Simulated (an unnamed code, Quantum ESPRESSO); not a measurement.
# Calculated records

```json
{"subject": "Complex bands of KF, rock salt type, lattice constant set to 5.42 Å", "lattice_ang": [[3.8325, 0.0, 0.0], [0.0, 3.8325, 0.0], [0.0, 0.0, 5.42]], "atoms": [["K", 0.0, 0.0, 0.0], ["F", 0.5, 0.5, 0.0], ["K", 0.5, 0.5, 0.5], ["F", 0.0, 0.0, 0.5]], "method": "plane-wave DFT, PBE, GBRV ultrasoft pseudopotentials (and 2 further levels or steps)", "program": "Quantum ESPRESSO 7.5 and the unnamed code", "settings_of_one_run": "cutoff 40 Ry, fixed occupations, nbnd 20, SCF threshold 1.00e-9 Ry, gbrv-pbe-1.5 potentials, 6×6×6 k-mesh", "notes": "The structure was built from a prototype and need not be the compound’s stable phase. A semilocal gap is too small, often by a third to a half and by more in narrow-gap crystals, so real barriers decay faster.", "results": {"gap_on_the_scf_mesh": "5.96 eV", "smallest_kappa_at_mid_gap_among_the_four_k_points_at_the_zone_centre": "0.474 Å⁻¹", "peak_of_the_smallest_kappa_in_the_stop_band_at_the_zone_centre": "0.477 Å⁻¹", "peak_of_the_smallest_kappa_in_the_stop_band_at_1_over_2_1_over_2": "0.625 Å⁻¹", "energy_of_the_peak_at_the_zone_centre_over_the_highest_filled_level": "2.52 eV", "peak_at_the_zone_centre_by_dft": "0.477 Å⁻¹"}}
```

Measured cost of this study's runs, whether or not they are used above (PBE, KF, 4 atoms), on shared hosts:

| program | run | k-mesh | cutoff | hardware | wall time |
| --- | --- | --- | --- | --- | --- |
| unnamed code | SCF and transmission | 6×6×6 | 420 eV | 2 threads of Arm Neoverse V2 | 21 s |

Each time is that of one step. Some steps read the files of earlier runs, which need not all be listed here.

[Logs are printed without paths, hosts, clocks, repeated set-up lines and the standing remarks that a program may print on its own settings, such as how far it seeks lower states.]

[Hosts, paths, dates, database ids (printed as entryN), source tags and the programs' standing remarks are cut or masked in the printed files.]

[Maps of the electrostatic potential energy from the unnamed code leave out the sawtooth potential of an applied field or a dipole correction, so their vacuum need not be flat; planar profiles and work functions include it.]
